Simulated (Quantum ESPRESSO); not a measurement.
# 2H-WSeTe, 1 layer: a series in biaxial strain, part 5 of 7

Aim: how the results for 2H-WSeTe, 1 layer change with biaxial strain.

Quantum ESPRESSO 7.5; plane-wave DFT, PBE, GBRV ultrasoft pseudopotentials.

So far. Step 3 (Relaxation with pw.x, -4 %): The relaxation lowers the energy by 18 meV an atom. Step 6 (Band structure, -4 %): Along this path the valence top lies at K and the conduction bottom between K and Γ.

**7. Relaxing the ions, -3 %**

File m1.relax.in:

```
&control
  prefix = 'm1.relax'
  outdir = './out'
  pseudo_dir = './pseudo'
  nstep = 40
  forc_conv_thr = 0.0003
  calculation = 'relax'
  tstress = .true.
/
&system
  ibrav = 0
  nat = 3
  ntyp = 3
  ecutwfc = 50
  ecutrho = 250
  occupations = 'smearing'
  smearing = 'fd'
  degauss = 0.002
/
&electrons
  conv_thr = 1e-09
  mixing_beta = 0.4
  electron_maxstep = 120
  mixing_mode = 'plain'
/
&ions
/
ATOMIC_SPECIES
  Te  127.6000  te_pbe_v1.uspp.F.UPF
  W   183.8400  w_pbe_v1.2.uspp.F.UPF
  Se  78.9710  se_pbe_v1.uspp.F.UPF
CELL_PARAMETERS angstrom
  3.33685033912000 0.00000000000000 0.00000000000000
  -1.66842516956000 2.88979716301000 0.00000000000000
  0.00000000000000 0.00000000000000 18.85754675600000
ATOMIC_POSITIONS crystal
  Te  0.333333333300 0.666666666700 0.407024988500
  W   0.000000000000 0.000000000000 0.506884014100
  Se  0.333333333300 0.666666666700 0.592940234400
K_POINTS automatic
  12 12 1 0 0 0
```

On the command line:

```
$ OMP_NUM_THREADS=1 mpirun -n 8 pw.x -nk 8 -in m1.relax.in > m1.relax.out
```

The program printed:

```text
[banner, memory and clock lines left out]
Program PWSCF v.7.5 starts
[...]
Message from routine setup:
[...]
number of electrons       =        26.00
     number of Kohn-Sham states=           17
     kinetic-energy cutoff     =      50.0000  Ry
     charge density cutoff     =     250.0000  Ry
[...]
number of k points=    19  Fermi-Dirac smearing, width (Ry)=  0.0020
[...]
Dense  grid:    81767 G-vectors     FFT dimensions: (  32,  32, 180)
[...]
negative rho (up, down):  6.223E-02 0.000E+00
     Starting wfcs are   21 randomized atomic wfcs
[...]
negative rho (up, down):  6.412E-02 0.000E+00
[...]
estimated scf accuracy    <       0.17846320 Ry
[...]
negative rho (up, down):  6.431E-02 0.000E+00
[...]
estimated scf accuracy    <       0.60120770 Ry
[...]
negative rho (up, down):  6.522E-02 0.000E+00
[...]
estimated scf accuracy    <       0.02008398 Ry
[...]
negative rho (up, down):  6.617E-02 0.000E+00
[...]
estimated scf accuracy    <       0.01550695 Ry
[...]
negative rho (up, down):  6.681E-02 0.000E+00
[...]
estimated scf accuracy    <       0.00052365 Ry
[...]
negative rho (up, down):  6.695E-02 0.000E+00
[...]
estimated scf accuracy    <       0.00014253 Ry
[...]
negative rho (up, down):  6.691E-02 0.000E+00
[...]
estimated scf accuracy    <       0.00000445 Ry
[...]
negative rho (up, down):  6.685E-02 0.000E+00
[...]
estimated scf accuracy    <       0.00000190 Ry
[...]
negative rho (up, down):  6.682E-02 0.000E+00
[...]
estimated scf accuracy    <       0.00000006 Ry
[...]
negative rho (up, down):  6.681E-02 0.000E+00
[...]
estimated scf accuracy    <       0.00000001 Ry
[...]
negative rho (up, down):  6.680E-02 0.000E+00
[...]
estimated scf accuracy    <          2.0E-09 Ry
[...]
negative rho (up, down):  6.681E-02 0.000E+00
[...]
the Fermi energy is     1.5763 ev
!    total energy              =    -229.29338504 Ry
     estimated scf accuracy    <          3.1E-10 Ry
     smearing contrib. (-TS)   =      -0.00000000 Ry
     internal energy E=F+TS    =    -229.29338504 Ry
[...]
one-electron contribution =    -879.97446045 Ry
     hartree contribution      =     441.11361312 Ry
     xc contribution           =     -85.56594154 Ry
     ewald contribution        =     295.13340382 Ry
     convergence has been achieved in  12 iterations
     negative rho (up, down):  6.681E-02 0.000E+00
[...]
Total force =     0.037991     Total SCF correction =     0.000050
[...]
negative rho (up, down):  6.681E-02 0.000E+00
[...]
negative rho (up, down):  6.682E-02 0.000E+00
[...]
negative rho (up, down):  6.680E-02 0.000E+00
[...]
estimated scf accuracy    <       0.00010629 Ry
[...]
negative rho (up, down):  6.681E-02 0.000E+00
[...]
estimated scf accuracy    <       0.00021609 Ry
[...]
negative rho (up, down):  6.681E-02 0.000E+00
[...]
estimated scf accuracy    <       0.00001499 Ry
[...]
negative rho (up, down):  6.681E-02 0.000E+00
[...]
estimated scf accuracy    <       0.00001746 Ry
[...]
negative rho (up, down):  6.681E-02 0.000E+00
[...]
estimated scf accuracy    <       0.00000050 Ry
[...]
negative rho (up, down):  6.681E-02 0.000E+00
[...]
estimated scf accuracy    <       0.00000010 Ry
[...]
negative rho (up, down):  6.680E-02 0.000E+00
[...]
estimated scf accuracy    <       0.00000003 Ry
[...]
negative rho (up, down):  6.680E-02 0.000E+00
[...]
the Fermi energy is     1.5310 ev
!    total energy              =    -229.29457566 Ry
     estimated scf accuracy    <          5.4E-10 Ry
     smearing contrib. (-TS)   =      -0.00000000 Ry
     internal energy E=F+TS    =    -229.29457566 Ry
[...]
one-electron contribution =    -876.67829792 Ry
     hartree contribution      =     439.47460759 Ry
     xc contribution           =     -85.54290153 Ry
     ewald contribution        =     293.45201620 Ry
     convergence has been achieved in   8 iterations
     negative rho (up, down):  6.680E-02 0.000E+00
[...]
Total force =     0.024772     Total SCF correction =     0.000098
[...]
negative rho (up, down):  6.680E-02 0.000E+00
[...]
negative rho (up, down):  6.681E-02 0.000E+00
[...]
negative rho (up, down):  6.679E-02 0.000E+00
[...]
estimated scf accuracy    <       0.00012453 Ry
[...]
negative rho (up, down):  6.680E-02 0.000E+00
[...]
estimated scf accuracy    <       0.00025691 Ry
[...]
negative rho (up, down):  6.680E-02 0.000E+00
[...]
estimated scf accuracy    <       0.00002223 Ry
[...]
negative rho (up, down):  6.680E-02 0.000E+00
[...]
estimated scf accuracy    <       0.00001870 Ry
[...]
negative rho (up, down):  6.680E-02 0.000E+00
[...]
estimated scf accuracy    <       0.00000056 Ry
[...]
negative rho (up, down):  6.680E-02 0.000E+00
[...]
estimated scf accuracy    <       0.00000012 Ry
[...]
negative rho (up, down):  6.680E-02 0.000E+00
[...]
estimated scf accuracy    <       0.00000003 Ry
[...]
negative rho (up, down):  6.680E-02 0.000E+00
[...]
estimated scf accuracy    <          1.1E-09 Ry
[...]
negative rho (up, down):  6.680E-02 0.000E+00
[...]
estimated scf accuracy    <          1.2E-10 Ry
[...]
negative rho (up, down):  6.680E-02 0.000E+00
[...]
the Fermi energy is     1.4822 ev
!    total energy              =    -229.29531807 Ry
     estimated scf accuracy    <          4.1E-11 Ry
     smearing contrib. (-TS)   =      -0.00000000 Ry
     internal energy E=F+TS    =    -229.29531807 Ry
[...]
one-electron contribution =    -873.04843670 Ry
     hartree contribution      =     437.66917894 Ry
     xc contribution           =     -85.51793397 Ry
     ewald contribution        =     291.60187366 Ry
     convergence has been achieved in  10 iterations
     negative rho (up, down):  6.680E-02 0.000E+00
[...]
Total force =     0.010803     Total SCF correction =     0.000023
[...]
negative rho (up, down):  6.680E-02 0.000E+00
[...]
negative rho (up, down):  6.679E-02 0.000E+00
[...]
negative rho (up, down):  6.678E-02 0.000E+00
[...]
estimated scf accuracy    <       0.00008115 Ry
[...]
negative rho (up, down):  6.678E-02 0.000E+00
[...]
estimated scf accuracy    <       0.00019610 Ry
[...]
negative rho (up, down):  6.678E-02 0.000E+00
[...]
estimated scf accuracy    <       0.00001182 Ry
[...]
negative rho (up, down):  6.678E-02 0.000E+00
[...]
estimated scf accuracy    <       0.00001247 Ry
[...]
negative rho (up, down):  6.678E-02 0.000E+00
[...]
estimated scf accuracy    <       0.00000039 Ry
[...]
negative rho (up, down):  6.678E-02 0.000E+00
[...]
estimated scf accuracy    <       0.00000007 Ry
[...]
negative rho (up, down):  6.678E-02 0.000E+00
[...]
estimated scf accuracy    <       0.00000002 Ry
[...]
negative rho (up, down):  6.678E-02 0.000E+00
[...]
estimated scf accuracy    <          1.0E-09 Ry
[...]
negative rho (up, down):  6.678E-02 0.000E+00
[...]
estimated scf accuracy    <          1.2E-10 Ry
[...]
negative rho (up, down):  6.678E-02 0.000E+00
[...]
the Fermi energy is     1.4451 ev
!    total energy              =    -229.29549836 Ry
     estimated scf accuracy    <          4.6E-12 Ry
     smearing contrib. (-TS)   =      -0.00000000 Ry
     internal energy E=F+TS    =    -229.29549836 Ry
[...]
one-electron contribution =    -870.24402990 Ry
     hartree contribution      =     436.27396936 Ry
     xc contribution           =     -85.49893411 Ry
     ewald contribution        =     290.17349629 Ry
     convergence has been achieved in  10 iterations
     negative rho (up, down):  6.678E-02 0.000E+00
[...]
Total force =     0.000424     Total SCF correction =     0.000013
[...]
negative rho (up, down):  6.678E-02 0.000E+00
[...]
negative rho (up, down):  6.678E-02 0.000E+00
[...]
negative rho (up, down):  6.678E-02 0.000E+00
[...]
estimated scf accuracy    <       0.00000013 Ry
[...]
negative rho (up, down):  6.678E-02 0.000E+00
[...]
estimated scf accuracy    <       0.00000031 Ry
[...]
negative rho (up, down):  6.678E-02 0.000E+00
[...]
estimated scf accuracy    <       0.00000001 Ry
[...]
negative rho (up, down):  6.678E-02 0.000E+00
[...]
estimated scf accuracy    <       0.00000002 Ry
[...]
negative rho (up, down):  6.678E-02 0.000E+00
[...]
estimated scf accuracy    <          7.7E-10 Ry
[...]
negative rho (up, down):  6.678E-02 0.000E+00
[...]
estimated scf accuracy    <          8.8E-11 Ry
[...]
negative rho (up, down):  6.678E-02 0.000E+00
[...]
estimated scf accuracy    <          1.5E-11 Ry
[...]
negative rho (up, down):  6.678E-02 0.000E+00
[...]
the Fermi energy is     1.4436 ev
!    total energy              =    -229.29549863 Ry
     estimated scf accuracy    <          4.6E-13 Ry
     smearing contrib. (-TS)   =      -0.00000000 Ry
     internal energy E=F+TS    =    -229.29549863 Ry
[...]
one-electron contribution =    -870.13718910 Ry
     hartree contribution      =     436.22081344 Ry
     xc contribution           =     -85.49822133 Ry
     ewald contribution        =     290.11909836 Ry
     convergence has been achieved in   8 iterations
     negative rho (up, down):  6.678E-02 0.000E+00
[...]
Total force =     0.000033     Total SCF correction =     0.000001
[...]
negative rho (up, down):  6.678E-02 0.000E+00
[...]
```

It took 59 s on 8 MPI ranks of Arm Neoverse V1, shared host; peak memory 1.4 GiB; 7.8 min of CPU time.

Relaxation path:

| step | energy less that of the first step (eV) | largest force (eV/Å) |
| --- | --- | --- |
| 1 | 0.0000 | 0.7109 |
| 2 | -0.0162 | 0.4628 |
| 3 | -0.0263 | 0.2031 |
| 4 | -0.0288 | 0.0088 |
| 5 | -0.0288 | 0.0007 |

The atoms that moved most (Å):

```
atom     dx     dy      dz  length
 Te1  0.000  0.000  -0.044   0.044
 Se3  0.000  0.000   0.041   0.041
```

The relaxed structure:

```xyz
3
Lattice="3.3369 0.0000 0.0000 -1.6684 2.8898 0.0000 0.0000 0.0000 18.8575" Properties=species:S:1:pos:R:3
Te    0.0000    1.9265    7.6318
W     0.0000    0.0000    9.5613
Se    0.0000    1.9265   11.2224
```

The relaxation lowers the energy by 10 meV an atom.

Read from the output:

```
free energy  : -3119.7242 eV
Fermi energy : 1.444 eV
```

**8. SCF with pw.x, -3 %**

File m1.scf.in:

```
&control
  prefix = 'm1.scf'
  outdir = './out'
  pseudo_dir = './pseudo'
  calculation = 'scf'
  tprnfor = .true.
  tefield = .true.
  dipfield = .true.
/
&system
  ibrav = 0
  nat = 3
  ntyp = 3
  ecutwfc = 40
  ecutrho = 200
  occupations = 'smearing'
  smearing = 'fd'
  degauss = 0.002
  edir = 3
  emaxpos = 0.97
  eopreg = 0.04
  eamp = 0.0
  nbnd = 17
/
&electrons
  conv_thr = 1e-09
  mixing_beta = 0.4
  electron_maxstep = 120
  mixing_mode = 'plain'
/
ATOMIC_SPECIES
  Te  127.6000  te_pbe_v1.uspp.F.UPF
  W   183.8400  w_pbe_v1.2.uspp.F.UPF
  Se  78.9710  se_pbe_v1.uspp.F.UPF
CELL_PARAMETERS angstrom
  3.33685033912000 0.00000000000000 0.00000000000000
  -1.66842516956000 2.88979716301000 0.00000000000000
  0.00000000000000 0.00000000000000 18.85754675600000
ATOMIC_POSITIONS crystal
  Te  0.333333333300 0.666666666700 0.404706300200
  W   0.000000000000 0.000000000000 0.507026006200
  Se  0.333333333300 0.666666666700 0.595116930600
K_POINTS automatic
  12 12 1 0 0 0
```

On the command line:

```
$ OMP_NUM_THREADS=1 mpirun -n 8 pw.x -nk 8 -in m1.scf.in > m1.scf.out
```

The program printed:

```text
[banner, memory and clock lines left out]
Program PWSCF v.7.5 starts
[...]
number of electrons       =        26.00
     number of Kohn-Sham states=           17
     kinetic-energy cutoff     =      40.0000  Ry
     charge density cutoff     =     200.0000  Ry
[...]
number of k points=    74  Fermi-Dirac smearing, width (Ry)=  0.0020
[...]
Dense  grid:    58535 G-vectors     FFT dimensions: (  30,  30, 162)
[...]
negative rho (up, down):  6.507E-02 0.000E+00
[...]
Starting wfcs are   21 randomized atomic wfcs
[...]
negative rho (up, down):  6.634E-02 0.000E+00
[...]
estimated scf accuracy    <       0.20762547 Ry
[...]
negative rho (up, down):  6.634E-02 0.000E+00
[...]
estimated scf accuracy    <       1.66073929 Ry
[...]
negative rho (up, down):  6.669E-02 0.000E+00
[...]
estimated scf accuracy    <       0.06492812 Ry
[...]
negative rho (up, down):  6.765E-02 0.000E+00
[...]
estimated scf accuracy    <       0.01340513 Ry
[...]
negative rho (up, down):  6.820E-02 0.000E+00
[...]
estimated scf accuracy    <       0.00050873 Ry
[...]
negative rho (up, down):  6.831E-02 0.000E+00
[...]
estimated scf accuracy    <       0.00013429 Ry
[...]
negative rho (up, down):  6.831E-02 0.000E+00
[...]
estimated scf accuracy    <       0.00000614 Ry
[...]
negative rho (up, down):  6.827E-02 0.000E+00
[...]
estimated scf accuracy    <       0.00000236 Ry
[...]
negative rho (up, down):  6.825E-02 0.000E+00
[...]
estimated scf accuracy    <       0.00000005 Ry
[...]
negative rho (up, down):  6.824E-02 0.000E+00
[...]
estimated scf accuracy    <       0.00000002 Ry
[...]
negative rho (up, down):  6.824E-02 0.000E+00
[...]
Total length         34.2102 bohr
[...]
estimated scf accuracy    <          2.5E-09 Ry
[...]
negative rho (up, down):  6.824E-02 0.000E+00
[...]
Computed dipole along edir(3) :
        Dipole               -0.0758 Ry au,         -0.1926 Debye
        Dipole field         -0.0008 Ry au,
        Potential amp.        0.0531 Ry
        Total length         34.2102 bohr
[...]
the Fermi energy is     1.5952 ev
!    total energy              =    -229.29017773 Ry
     estimated scf accuracy    <          2.2E-10 Ry
     smearing contrib. (-TS)   =      -0.00000000 Ry
     internal energy E=F+TS    =    -229.29017773 Ry
[...]
one-electron contribution =    -870.10529428 Ry
     hartree contribution      =     436.19498190 Ry
     xc contribution           =     -85.49902249 Ry
     ewald contribution        =     290.11909836 Ry
     electric field correction =       0.00005877 Ry
     convergence has been achieved in  12 iterations
     negative rho (up, down):  6.824E-02 0.000E+00
[...]
Total force =     0.000314     Total SCF correction =     0.000036
[...]
```

Run time: 24 s. Hardware: 8 MPI ranks; peak memory 1.2 GiB; 3.1 min of CPU time.

Numbers from this step:

- free energy: -3119.6518 eV
- Fermi energy: 1.595 eV
- dipole along the normal: -0.04010 e·Å
- valence top, on the run's zero: 0.9148 eV
- conduction bottom, on the run's zero: 2.278 eV
- gap by band count: 1.363 eV

(Continued in part 6 of 7.)

[Logs are printed without paths, hosts, clocks, repeated set-up lines and the standing remarks that a program may print on its own settings, such as how far it seeks lower states.]

[Hosts, paths, dates, database ids (printed as entryN), source tags and the programs' standing remarks are cut or masked in the printed files.]

[Maps of the electrostatic potential energy from the unnamed code leave out the sawtooth potential of an applied field or a dipole correction, so their vacuum need not be flat; planar profiles and work functions include it.]
